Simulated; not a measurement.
Entries from a set of simulations; values are calculated unless marked as measured.

## Zn7CdS8 (Cd on 12 % of the Zn sites, one arrangement): spectral function in the small cell's zone

The structure is cubic, space group F-43m (No. 216). The conventional cell has a = 10.923 Å, b = 10.923 Å, c = 10.923 Å, α = 90.00°, β = 90.00°, γ = 90.00°. Nearest to Zn lie 4 S at 2.33 to 2.36 Å. Zn has 4 S at 2.37 Å nearest. Nearest to Cd lie 4 S at 2.48 Å. Nearest to S lie 3 Zn at 2.33 Å and 1 Cd at 2.48 Å. Nearest to S lie 4 Zn at 2.36 to 2.37 Å. It derives from ZnS. Farther neighbours and most contacts between anions are not listed.

| Item | Value |
| --- | --- |
| method | DFT, LDA, plane-wave PAW, scalar-relativistic; PAW set soft_1 |
| program | unnamed code |
| settings of one run | cutoff 420 eV, 4×4×4 k-mesh, Fermi-Dirac occupations, smearing width 0.02 eV, photon energies (21.2, 40.8, 1486.7, 8047.8) eV, gaussian fwhm 0.2 eV, lorentzian fwhm at zero 0.05 eV, lorentzian slope 0.05 eV per eV, sample temperature 300 K, light unpolarised, analyser angle 60 deg from the beam (unpolarised) or the polarisation (linear), emission gaussian fwhm 0.5 eV, DOS method Gaussian, spectral half width 0.1 eV, supercell matrix ([2, 0, 0], [0, 2, 0], [0, 0, 2]), paw, PAW set soft 1 |
| cost | 2 runs, 83 s in all on 4 threads of Arm Neoverse V1, shared host (the runs of this entry) |
| notes | The structure was built from a prototype and need not be the compound’s stable phase. Spin–orbit coupling is left out, which matters for the heavy atoms here. Semilocal Kohn–Sham gaps are too small. |
| least gap of the main run, on its meshes and path | 1.64 eV |
| valence top among the solved points | 0.00 eV, weight 0.93 at (0.00, 0.00, 0.00) of the small cell's zone |
| conduction bottom among the solved points | 1.64 eV, weight 0.98 at (0.00, 0.00, 0.00) of the small cell's zone |
| weight of the stored levels near the edges (6 eV each way at most) held by levels of under half a state | 25 %, in 12.0 levels a point |
| strongest listed peak within 13 eV of the zero, at 1486.7 eV | 6.2 eV binding, mostly Zn 3d |
| strongest listed peak within 13 eV of the zero, at 21.2 eV | 6.2 eV binding, mostly Zn 3d |
| Zn 3d centre of the filled part | -6.04 eV (10.0 states an atom) |

In Zn7CdS8 (Cd on 12 % of the Zn sites, one arrangement), 57 % of the unfolded weight of the stored levels near the edges (6 eV each way at most) lies in levels of weight 0.8 or more, which follow one band of the small cell, and 25 % in levels under 0.5; close or degenerate levels can share a band's weight without a visible splitting, and the cell has a gap of 1.64 eV. At 21.2 eV the valence spectrum has its highest listed peaks within 10.5 eV at 1.2 eV (S 3p), 1.5 eV (S 3p), 2.1 eV (S 3p), 2.4 eV (S 3p) and 6.2 eV (Zn 3d).

[Hosts, paths, dates, database ids (printed as entryN), source tags and the programs' standing remarks are cut or masked in the printed files.]

[Maps of the electrostatic potential energy from the program leave out the sawtooth potential of an applied field or a dipole correction, so their vacuum need not be flat; work functions include it.]
